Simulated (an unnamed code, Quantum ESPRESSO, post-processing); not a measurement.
# 2H-WTe2, layer by layer, part 8 of 8

What does each added layer of 2H-WTe2 bring in screening, and what does it do to the gap?

Quantum ESPRESSO 7.5; plane-wave DFT, PBE, GBRV ultrasoft pseudopotentials; geometry by the unnamed code with PAW datasets.

So far. Step 14 (Bands along a path, 2 layers: no field): Along this path the valence top lies at K and the conduction bottom between K and Γ. The valence levels at K and Γ lie only 0.01 eV apart, so strain, functional or spin-orbit coupling can change their order; in real monolayers of this family spin-orbit coupling lifts K. Step 20 (Electrostatic potential, 3 layers): The slope in the vacuum is 0.100 eV/Å for an applied 0.10 V/Å, as it should be.

### Step 21. Band structure, 3 layers: no field

The input, n3.f0.bands.in:

```
&control
  prefix = 'n3.f0.bands'
  outdir = './out'
  pseudo_dir = './pseudo'
  calculation = 'bands'
  tefield = .true.
  dipfield = .true.
/
&system
  ibrav = 0
  nat = 9
  ntyp = 2
  ecutwfc = 40
  ecutrho = 200
  occupations = 'smearing'
  smearing = 'fd'
  degauss = 0.004
  edir = 3
  emaxpos = 0.97
  eopreg = 0.04
  eamp = 0.0
  nbnd = 43
/
&electrons
  conv_thr = 1e-07
  mixing_beta = 0.4
  electron_maxstep = 120
  mixing_mode = 'local-TF'
/
ATOMIC_SPECIES
  Te  127.6000  te_pbe_v1.uspp.F.UPF
  W   183.8400  w_pbe_v1.2.uspp.F.UPF
CELL_PARAMETERS angstrom
  3.50280884306835 -0.00000000000000 -0.00000000000000
  -1.75140442153417 3.03352144269797 -0.00000000000000
  -0.00000000000000 -0.00000000000000 35.55089553130000
ATOMIC_POSITIONS crystal
  Te  0.333333333333 0.666666666667 0.255424633085
  W   0.000000000000 -0.000000000000 0.306770504368
  Te  0.333333333333 0.666666666667 0.358158565065
  Te  0.000000000000 -0.000000000000 0.448668026801
  W   0.333333333333 0.666666666667 0.500002495756
  Te  -0.000000000000 -0.000000000000 0.551336971738
  Te  0.333333333333 0.666666666667 0.641838915650
  W   -0.000000000000 -0.000000000000 0.693226986578
  Te  0.333333333333 0.666666666667 0.744572900961
K_POINTS crystal_b
4
  0.0000000000 0.0000000000 0.0000000000 12
  0.5000000000 0.0000000000 0.0000000000 12
  0.3333333333 0.3333333333 0.0000000000 12
  0.0000000000 0.0000000000 0.0000000000 1
```

Launch:

```console
cp -r out/n3.f0.save out/n3.f0.bands.save
cp out/n3.f0.xml out/n3.f0.bands.xml
OMP_NUM_THREADS=1 mpirun -n 4 pw.x -nk 4 -in n3.f0.bands.in > n3.f0.bands.out
```

The program printed:

```text
[banner, memory and clock lines left out]
Program PWSCF v.7.5 starts

          URL

     Presently no symmetry can be used with electric field

     Atomic positions and unit cell read from directory:
     ./out/n3.f0.bands.save/

     G-vector sticks info

     bravais-lattice index     =            0
     lattice parameter (alat)  =       6.6193  a.u.
     unit-cell volume          =    2549.2396 (a.u.)^3
     number of atoms/cell      =            9
     number of atomic types    =            2
     number of electrons       =        78.00
     number of Kohn-Sham states=           43
     kinetic-energy cutoff     =      40.0000  Ry
     charge density cutoff     =     200.0000  Ry
     Exchange-correlation= SLA  PW   PBE  PBE
                           (   1   4   3   4   0   0   0)

     celldm(1)=   6.619349  celldm(2)=   0.000000  celldm(3)=   0.000000
     celldm(4)=   0.000000  celldm(5)=   0.000000  celldm(6)=   0.000000

     crystal axes: (cart. coord. in units of alat)
               a(1) = (   1.000000  -0.000000  -0.000000 )
               a(2) = (  -0.500000   0.866025  -0.000000 )
               a(3) = (  -0.000000  -0.000000  10.149254 )

     reciprocal axes: (cart. coord. in units 2 pi/alat)
               b(1) = (  1.000000  0.577350  0.000000 )
               b(2) = (  0.000000  1.154701  0.000000 )
               b(3) = (  0.000000  0.000000  0.098529 )

     PseudoPot. # 1 for Te read from file:
     ./pseudo/te_pbe_v1.uspp.F.UPF
     Pseudo is Ultrasoft + core correction, Zval =  6.0
     Generated by new atomic code, or converted to UPF format
     Using radial grid of  891 points,  5 beta functions with:
                l(1) =   0
                l(2) =   0
                l(3) =   1
                l(4) =   1
                l(5) =   2
     Q(r) pseudized with  6 coefficients,  rinner =    1.800   1.800   1.800
                                                       1.800   1.800

     PseudoPot. # 2 for W  read from file:
     ./pseudo/w_pbe_v1.2.uspp.F.UPF
     Pseudo is Ultrasoft + core correction, Zval = 14.0
     Generated by new atomic code, or converted to UPF format
     Using radial grid of  923 points,  8 beta functions with:
                l(1) =   0
                l(2) =   0
                l(3) =   0
                l(4) =   1
                l(5) =   1
                l(6) =   2
                l(7) =   2
                l(8) =   3
     Q(r) pseudized with  6 coefficients,  rinner =    1.350   1.350   1.350
                                                       1.350   1.350   1.350
                                                       1.350

     atomic species   valence    mass     pseudopotential
     Te                6.00   127.60000     Te( 1.00)
     W                14.00   183.84000     W ( 1.00)

     No symmetry found

   Cartesian axes

     site n.     atom                  positions (alat units)
         1        Te     tau(   1) = (  -0.0000000   0.5773503   2.5923694  )
         2        W      tau(   2) = (   0.0000000  -0.0000000   3.1134917  )
         3        Te     tau(   3) = (  -0.0000000   0.5773503   3.6350421  )
         4        Te     tau(   4) = (   0.0000000  -0.0000000   4.5536456  )
         5        W      tau(   5) = (  -0.0000000   0.5773503   5.0746522  )
         6        Te     tau(   6) = (   0.0000000   0.0000000   5.5956588  )
         7        Te     tau(   7) = (  -0.0000000   0.5773503   6.5141860  )
         8        W      tau(   8) = (   0.0000000   0.0000000   7.0357365  )
         9        Te     tau(   9) = (  -0.0000000   0.5773503   7.5568593  )

     number of k points=    37  Fermi-Dirac smearing, width (Ry)=  0.0040
                       cart. coord. in units 2pi/alat
        k(    1) = (   0.0000000   0.0000000   0.0000000), wk =   0.0540541
        k(    2) = (   0.0416667   0.0240563   0.0000000), wk =   0.0540541
        k(    3) = (   0.0833333   0.0481125   0.0000000), wk =   0.0540541
        k(    4) = (   0.1250000   0.0721688   0.0000000), wk =   0.0540541
        k(    5) = (   0.1666667   0.0962250   0.0000000), wk =   0.0540541
        k(    6) = (   0.2083333   0.1202813   0.0000000), wk =   0.0540541
        k(    7) = (   0.2500000   0.1443376   0.0000000), wk =   0.0540541
        k(    8) = (   0.2916667   0.1683938   0.0000000), wk =   0.0540541
        k(    9) = (   0.3333333   0.1924501   0.0000000), wk =   0.0540541
        k(   10) = (   0.3750000   0.2165064   0.0000000), wk =   0.0540541
        k(   11) = (   0.4166667   0.2405626   0.0000000), wk =   0.0540541
        k(   12) = (   0.4583333   0.2646189   0.0000000), wk =   0.0540541
        k(   13) = (   0.5000000   0.2886751   0.0000000), wk =   0.0540541
        k(   14) = (   0.4861111   0.3127314   0.0000000), wk =   0.0540541
        k(   15) = (   0.4722222   0.3367877   0.0000000), wk =   0.0540541
        k(   16) = (   0.4583333   0.3608439   0.0000000), wk =   0.0540541
        k(   17) = (   0.4444444   0.3849002   0.0000000), wk =   0.0540541
        k(   18) = (   0.4305556   0.4089564   0.0000000), wk =   0.0540541
        k(   19) = (   0.4166667   0.4330127   0.0000000), wk =   0.0540541
        k(   20) = (   0.4027778   0.4570690   0.0000000), wk =   0.0540541
        k(   21) = (   0.3888889   0.4811252   0.0000000), wk =   0.0540541
        k(   22) = (   0.3750000   0.5051815   0.0000000), wk =   0.0540541
        k(   23) = (   0.3611111   0.5292377   0.0000000), wk =   0.0540541
        k(   24) = (   0.3472222   0.5532940   0.0000000), wk =   0.0540541
        k(   25) = (   0.3333333   0.5773503   0.0000000), wk =   0.0540541
        k(   26) = (   0.3055556   0.5292377   0.0000000), wk =   0.0540541
        k(   27) = (   0.2777778   0.4811252   0.0000000), wk =   0.0540541
        k(   28) = (   0.2500000   0.4330127   0.0000000), wk =   0.0540541
        k(   29) = (   0.2222222   0.3849002   0.0000000), wk =   0.0540541
        k(   30) = (   0.1944444   0.3367877   0.0000000), wk =   0.0540541
        k(   31) = (   0.1666667   0.2886751   0.0000000), wk =   0.0540541
        k(   32) = (   0.1388889   0.2405626   0.0000000), wk =   0.0540541
        k(   33) = (   0.1111111   0.1924501   0.0000000), wk =   0.0540541
        k(   34) = (   0.0833333   0.1443376   0.0000000), wk =   0.0540541
        k(   35) = (   0.0555556   0.0962250   0.0000000), wk =   0.0540541
        k(   36) = (   0.0277778   0.0481125   0.0000000), wk =   0.0540541
        k(   37) = (   0.0000000   0.0000000   0.0000000), wk =   0.0540541

     Dense  grid:   121593 G-vectors     FFT dimensions: (  30,  30, 320)

     Smooth grid:    87181 G-vectors     FFT dimensions: (  27,  27, 288)

[...]
5.9692   5.9950   6.1584

          k = 0.3889 0.4811 0.0000 ( 10876 PWs)   bands (ev):

   -69.6300 -69.6274 -69.6269 -33.8886 -33.8831 -33.8825 -33.8467 -33.8412
   -33.8407 -33.8401 -33.8392 -33.8387  -6.4611  -6.4029  -6.3632  -6.2030
    -6.1446  -6.1248  -1.3458  -1.2294  -1.1607  -0.6627  -0.5834  -0.5406
     0.4314   0.5609   0.6899   0.8858   0.9248   1.0434   1.2885   1.4547
     1.4896   2.3108   2.3303   2.5178   3.9659   4.1250   4.2611   5.8420
     5.8629   5.8828   6.0039

          k = 0.3750 0.5052 0.0000 ( 10888 PWs)   bands (ev):

   -69.6300 -69.6274 -69.6269 -33.8850 -33.8795 -33.8789 -33.8524 -33.8469
   -33.8464 -33.8398 -33.8389 -33.8383  -6.4083  -6.3562  -6.3266  -6.1684
    -6.1161  -6.1018  -1.2051  -1.1022  -1.0535  -0.6712  -0.5763  -0.5112
     0.4098   0.4419   0.4684   0.6816   0.7808   0.9520   1.1444   1.3786
     1.4227   2.3143   2.3206   2.4897   4.0381   4.1866   4.3228   5.7489
     5.7561   5.7709   5.8837

          k = 0.3611 0.5292 0.0000 ( 10894 PWs)   bands (ev):

   -69.6299 -69.6273 -69.6268 -33.8813 -33.8757 -33.8752 -33.8578 -33.8523
   -33.8517 -33.8396 -33.8387 -33.8382  -6.3614  -6.3164  -6.2984  -6.1389
    -6.0928  -6.0845  -1.0670  -0.9820  -0.9590  -0.6864  -0.5800  -0.4929
     0.2009   0.3176   0.3510   0.5685   0.6660   0.8859   1.0851   1.3458
     1.3903   2.2984   2.3313   2.4579   4.1079   4.2475   4.3846   5.6584
     5.6642   5.6727   5.7957

          k = 0.3472 0.5533 0.0000 ( 10892 PWs)   bands (ev):

   -69.6299 -69.6273 -69.6268 -33.8780 -33.8725 -33.8719 -33.8621 -33.8566
   -33.8561 -33.8394 -33.8385 -33.8380  -6.3256  -6.2883  -6.2821  -6.1179
    -6.0772  -6.0744  -0.9551  -0.8929  -0.8887  -0.7040  -0.5920  -0.4866
     0.0260   0.1770   0.2709   0.5283   0.6135   0.8454   1.0693   1.3339
     1.3743   2.2859   2.3424   2.4290   4.1607   4.2953   4.4346   5.5900
     5.5993   5.6019   5.7426

          k = 0.3333 0.5774 0.0000 ( 10896 PWs)   bands (ev):

   -69.6299 -69.6273 -69.6268 -33.8764 -33.8709 -33.8703 -33.8641 -33.8586
   -33.8580 -33.8395 -33.8386 -33.8380  -6.3103  -6.2781  -6.2776  -6.1097
    -6.0716  -6.0712  -0.9126  -0.8673  -0.8524  -0.7137  -0.6005  -0.4866
    -0.0393   0.1229   0.2348   0.5195   0.6023   0.8318   1.0676   1.3315
     1.3693   2.2808   2.3484   2.4155   4.1809   4.3143   4.4550   5.5642
     5.5747   5.5752   5.7252

          k = 0.3056 0.5292 0.0000 ( 10889 PWs)   bands (ev):

   -69.6300 -69.6274 -69.6268 -33.8803 -33.8747 -33.8742 -33.8585 -33.8529
   -33.8524 -33.8397 -33.8387 -33.8382  -6.3775  -6.3288  -6.3045  -6.1475
    -6.0975  -6.0854  -0.9923  -0.9480  -0.9349  -0.6714  -0.5611  -0.4668
     0.1736   0.2986   0.3622   0.5314   0.6153   0.8810   1.0623   1.3351
     1.3881   2.3088   2.3427   2.4648   4.1061   4.2375   4.3673   5.6499
     5.6643   5.6910   5.7898

          k = 0.2778 0.4811 0.0000 ( 10867 PWs)   bands (ev):

   -69.6301 -69.6275 -69.6270 -33.8837 -33.8781 -33.8776 -33.8491 -33.8436
   -33.8431 -33.8405 -33.8395 -33.8390  -6.5598  -6.4891  -6.4263  -6.2595
    -6.1817  -6.1445  -1.0391  -0.9973  -0.9830  -0.5389  -0.4391  -0.3652
     0.4924   0.5172   0.6030   0.6661   0.6876   0.9931   1.0792   1.3500
     1.4383   2.3932   2.4053   2.5726   3.9604   4.0773   4.1792   5.7367
     5.8074   5.9677   5.9706

          k = 0.2500 0.4330 0.0000 ( 10909 PWs)   bands (ev):

   -69.6304 -69.6278 -69.6273 -33.8836 -33.8781 -33.8775 -33.8422 -33.8412
   -33.8407 -33.8394 -33.8340 -33.8334  -6.8365  -6.7454  -6.6513  -6.4376
    -6.3257  -6.2605  -0.9376  -0.8974  -0.8794  -0.3054  -0.2161  -0.1468
     0.3980   0.4637   0.7542   0.9211   1.0905   1.2315   1.2386   1.4211
     1.5413   2.5384   2.5698   2.7139   3.8499   3.9436   4.0146   5.6051
     5.8354   6.1481   6.2090

          k = 0.2222 0.3849 0.0000 ( 10899 PWs)   bands (ev):

   -69.6308 -69.6282 -69.6277 -33.8787 -33.8731 -33.8726 -33.8444 -33.8435
   -33.8429 -33.8299 -33.8245 -33.8239  -7.1752  -7.0671  -6.9521  -6.6627
    -6.5179  -6.4249  -0.7160  -0.6480  -0.6308  -0.0387   0.0067   0.1833
     0.2840   0.4340   0.7083   0.9700   1.3256   1.4748   1.6565   1.7288
     1.8047   2.7653   2.7775   2.8693   3.8000   3.8734   3.9247   5.3850
     5.6831   6.0863   6.2612

          k = 0.1944 0.3368 0.0000 ( 10889 PWs)   bands (ev):

   -69.6313 -69.6287 -69.6282 -33.8693 -33.8638 -33.8633 -33.8473 -33.8463
   -33.8458 -33.8211 -33.8157 -33.8151  -7.5395  -7.4187  -7.2915  -6.9107
    -6.7375  -6.6192  -0.6007  -0.3364  -0.2696   0.0280   0.0296   0.4145
     0.5459   0.6867   0.7405   1.0797   1.4381   1.6434   2.1420   2.1724
     2.1824   2.9880   2.9910   3.0554   3.7602   3.8258   3.8717   5.2743
     5.5685   5.9155   6.2788

          k = 0.1667 0.2887 0.0000 ( 10879 PWs)   bands (ev):

   -69.6319 -69.6293 -69.6288 -33.8564 -33.8509 -33.8506 -33.8503 -33.8496
   -33.8490 -33.8133 -33.8078 -33.8073  -7.8988  -7.7694  -7.6355  -7.1595
    -6.9633  -6.8234  -0.8247  -0.4121   0.1007   0.2896   0.3169   0.3772
     0.7970   1.1328   1.1649   1.4084   1.6298   1.8622   2.5427   2.5766
     2.5776   3.1119   3.1622   3.3093   3.6710   3.7478   3.7901   5.3712
     5.6428   5.9534   6.2327

          k = 0.1389 0.2406 0.0000 ( 10883 PWs)   bands (ev):

   -69.6325 -69.6299 -69.6294 -33.8540 -33.8530 -33.8525 -33.8416 -33.8361
   -33.8355 -33.8065 -33.8010 -33.8005  -8.2303  -8.0954  -7.9584  -7.3920
    -7.1777  -7.0201  -1.1443  -0.6886  -0.1175   0.7516   0.8015   0.8406
     0.9442   1.4639   1.6538   1.9118   2.0023   2.1658   2.8272   2.8471
     2.8543   3.1968   3.2728   3.4859   3.5712   3.7285   3.7335   5.6511
     5.8871   6.1566   6.3332

          k = 0.1111 0.1925 0.0000 ( 10927 PWs)   bands (ev):

   -69.6331 -69.6305 -69.6300 -33.8573 -33.8563 -33.8557 -33.8265 -33.8210
   -33.8205 -33.8009 -33.7955 -33.7950  -8.5183  -8.3800  -8.2420  -7.5956
    -7.3675  -7.1958  -1.4495  -0.9699  -0.3956   1.0472   1.2753   1.3217
     1.3396   1.6909   2.0683   2.4377   2.4869   2.5663   2.8814   2.9055
     2.9069   3.2636   3.3127   3.5283   3.5555   3.8629   3.9220   6.0416
     6.2157   6.4016   6.4935

          k = 0.0833 0.1443 0.0000 ( 10959 PWs)   bands (ev):

   -69.6336 -69.6310 -69.6305 -33.8603 -33.8593 -33.8587 -33.8125 -33.8070
   -33.8065 -33.7966 -33.7912 -33.7906  -8.7518  -8.6116  -8.4735  -7.7615
    -7.5232  -7.3410  -1.7071  -1.2137  -0.6399   1.1405   1.7605   1.8017
     1.8110   1.8826   2.4179   2.7748   2.7966   2.8064   2.9031   2.9410
     2.9753   3.3313   3.3379   3.5518   3.5783   4.1118   4.1465   6.5193
     6.6126   6.6973   6.7210

          k = 0.0556 0.0962 0.0000 ( 10971 PWs)   bands (ev):

   -69.6340 -69.6314 -69.6309 -33.8626 -33.8615 -33.8610 -33.8010 -33.7956
   -33.7950 -33.7935 -33.7881 -33.7875  -8.9234  -8.7822  -8.6444  -7.8837
    -7.6385  -7.4489  -1.9007  -1.3993  -0.8272   1.2088   2.0093   2.1834
     2.2034   2.2099   2.6619   2.6836   2.6873   2.7308   3.2279   3.2609
     3.2832   3.3770   3.4060   3.5438   3.5743   4.2842   4.3207   7.0309
     7.0360   7.0471   7.0525

          k = 0.0278 0.0481 0.0000 ( 10977 PWs)   bands (ev):

   -69.6343 -69.6317 -69.6312 -33.8640 -33.8630 -33.8625 -33.7935 -33.7916
   -33.7881 -33.7876 -33.7861 -33.7856  -9.0283  -8.8866  -8.7490  -7.9584
    -7.7092  -7.5153  -2.0203  -1.5149  -0.9444   1.2498   2.1021   2.4546
     2.4752   2.4784   2.5803   2.6011   2.6039   2.9818   3.4130   3.4309
     3.4463   3.4589   3.4698   3.5160   3.5435   4.3138   4.4352   7.2872
     7.3212   7.3695   7.4286

          k = 0.0000 0.0000 0.0000 ( 10983 PWs)   bands (ev):

   -69.6344 -69.6318 -69.6313 -33.8647 -33.8637 -33.8630 -33.7909 -33.7909
   -33.7855 -33.7855 -33.7849 -33.7849  -9.0635  -8.9217  -8.7842  -7.9836
    -7.7330  -7.5376  -2.0607  -1.5541  -0.9842   1.2633   2.1325   2.5514
     2.5514   2.5721   2.5721   2.5745   2.5745   3.0906   3.4707   3.4707
     3.4847   3.5022   3.5022   3.5168   3.5168   4.3053   4.4683   7.4152
     7.4152   7.4540   7.4540

     XML data file, pseudopotentials, collected wavefunctions

[key lines of the parts left out:]
Dipole field         -0.0000 Ry au,
```

Read from the output:

- dipole along the normal: -2.08e-5 e·Å
- valence top, on the run's zero: 4.468 eV
- conduction bottom, on the run's zero: 5.274 eV
- gap by band count: 0.8060 eV

Band numbers count within the set of bands kept for display. The electronic bands at the labelled points (eV, zero at the highest filled level of the SCF mesh; v1 is the highest filled band, c1 the lowest empty one):

| point | v4 | v3 | v2 | v1 | c1 | c2 | c3 | c4 |
| --- | --- | --- | --- | --- | --- | --- | --- | --- |
| Γ | -0.95 | -0.95 | -0.16 | 0.00 | 2.95 | 2.95 | 2.99 | 2.99 |
| halfway | -1.19 | -1.14 | -1.02 | -1.01 | 1.30 | 1.51 | 1.77 | 1.97 |
| M | -1.15 | -0.74 | -0.59 | -0.47 | 1.73 | 1.76 | 1.78 | 1.79 |
| halfway | -1.92 | -0.62 | -0.44 | -0.31 | 1.53 | 1.59 | 1.63 | 1.88 |
| K | -2.05 | -0.29 | -0.15 | -0.01 | 1.10 | 1.11 | 1.11 | 1.26 |
| halfway | -1.16 | -0.80 | -0.72 | -0.68 | 0.90 | 1.17 | 1.49 | 1.76 |
| Γ | -0.95 | -0.95 | -0.16 | 0.00 | 2.95 | 2.95 | 2.99 | 2.99 |

Along this path the valence top lies at Γ and the conduction bottom between K and Γ. The valence levels at Γ and K lie only 0.01 eV apart, so strain, functional or spin-orbit coupling can change their order; in real monolayers of this family spin-orbit coupling lifts K.

### Step 22. Polarisability from the dipole between 0 and 0.1 V/A, 3 layers

This step gave:

* polarisability a cell: 16.03 Å³
* sheet polarisability 4πα/A: 18.96 Å

Change of the potential energy, second field less first against z:

| z (Å) | change of the potential energy, second field less first (eV) |
| --- | --- |
| 0 | -0.415 |
| 1 | -0.730 |
| 2 | -0.630 |
| 3 | -0.530 |
| 4 | -0.430 |
| 5 | -0.330 |
| 6 | -0.231 |
| 7 | -0.139 |
| 8 | -0.0796 |
| 9 | -0.0637 |
| 10 | -0.0617 |
| 11 | -0.0571 |
| 12 | -0.0543 |
| 13 | -0.0515 |
| 14 | -0.0373 |
| 15 | -0.0134 |
| 16 | -0.00405 |
| 17 | -0.00288 |
| 18 | 0.00104 |
| 19 | 0.00303 |
| 20 | 0.00665 |
| 21 | 0.0230 |
| 22 | 0.0456 |
| 23 | 0.0531 |
| 24 | 0.0539 |
| 25 | 0.0585 |
| 26 | 0.0603 |
| 27 | 0.0667 |
| 28 | 0.0989 |
| 29 | 0.179 |
| 30 | 0.276 |
| 31 | 0.375 |
| 32 | 0.475 |
| 33 | 0.575 |
| 34 | 0.675 |
| 35 | 0.173 |

### Step 23. The series side by side

All levels:

| level | sheet polarisability (Å) | gap without a field (eV) | vacuum over the valence top of the mesh (eV) |
| --- | --- | --- | --- |
| 1 layer | 6.298 | 1.055 | 4.643 |
| 2 layers | 12.65 | 0.933 | 4.539 |
| 3 layers | 18.96 | 0.806 | 4.496 |

### Step 24. By hand

From 2 to 3 layers, over the growth of the distance between the outermost mean planes: (18.957 − 12.647) Å / 6.870 Å = 0.919 = 1 − 1/ε, so ε = 12.3.

### Step 25. Summary of results

```
4πα/A of 1 layer                         : 6.30 Å
gap along the path, 1 layer              : 1.06 eV
Kohn-Sham ionisation potential, 1 layer  : 4.64 eV
4πα/A of 2 layers                        : 12.65 Å
gap along the path, 2 layers             : 0.93 eV
Kohn-Sham ionisation potential, 2 layers : 4.54 eV
4πα/A of 3 layers                        : 18.96 Å
gap along the path, 3 layers             : 0.81 eV
Kohn-Sham ionisation potential, 3 layers : 4.50 eV
```

The sheet polarisability 4πα/A grows as 6.30, 12.65 and 18.96 Å for 1, 2 and 3 layers (PBE, GBRV ultrasoft). The last layer adds 6.87 Å between the outermost mean planes and 6.31 Å of 4πα/A; 1 − 1/ε = 0.919 gives ε = 12.3 along the normal for the stacked crystal at this spacing. The gap runs 1.06, 0.93 and 0.81 eV, falling with each layer as bands that reach between the layers split. The single layer was relaxed under plain PBE (a = 3.558 Å), the stacks with a dispersion correction (a = 3.505 Å for two layers), so the first step mixes stacking with a strain of -1.5 %. The nearest atoms of neighbouring layers lie 3.80 Å apart. With 1 − 1/ε so near one, ε is touchy: 0.1 Å more spacing would give ε = 10.6. On the path the edges lie as follows: K to K for 1, K to between K and Γ for 2 and Γ to between K and Γ for 3 (valence top to conduction bottom, by number of layers). One stacking was chosen. The ions are clamped in the field. Semilocal gaps are too small and shrink less with thickness than quasiparticle gaps, which also feel the screening by neighbours. Spin-orbit coupling is left out; depending on the atoms that carry the levels of interest, it can split and shift them by tenths of an eV to an eV or more.

[Logs are printed without paths, hosts, clocks, repeated set-up lines and the standing remarks that a program may print on its own settings, such as how far it seeks lower states.]

[Hosts, paths, dates, database ids (printed as entryN), source tags and the programs' standing remarks are cut or masked in the printed files.]

[Maps of the electrostatic potential energy from the unnamed code leave out the sawtooth potential of an applied field or a dipole correction, so their vacuum need not be flat; planar profiles and work functions include it.]
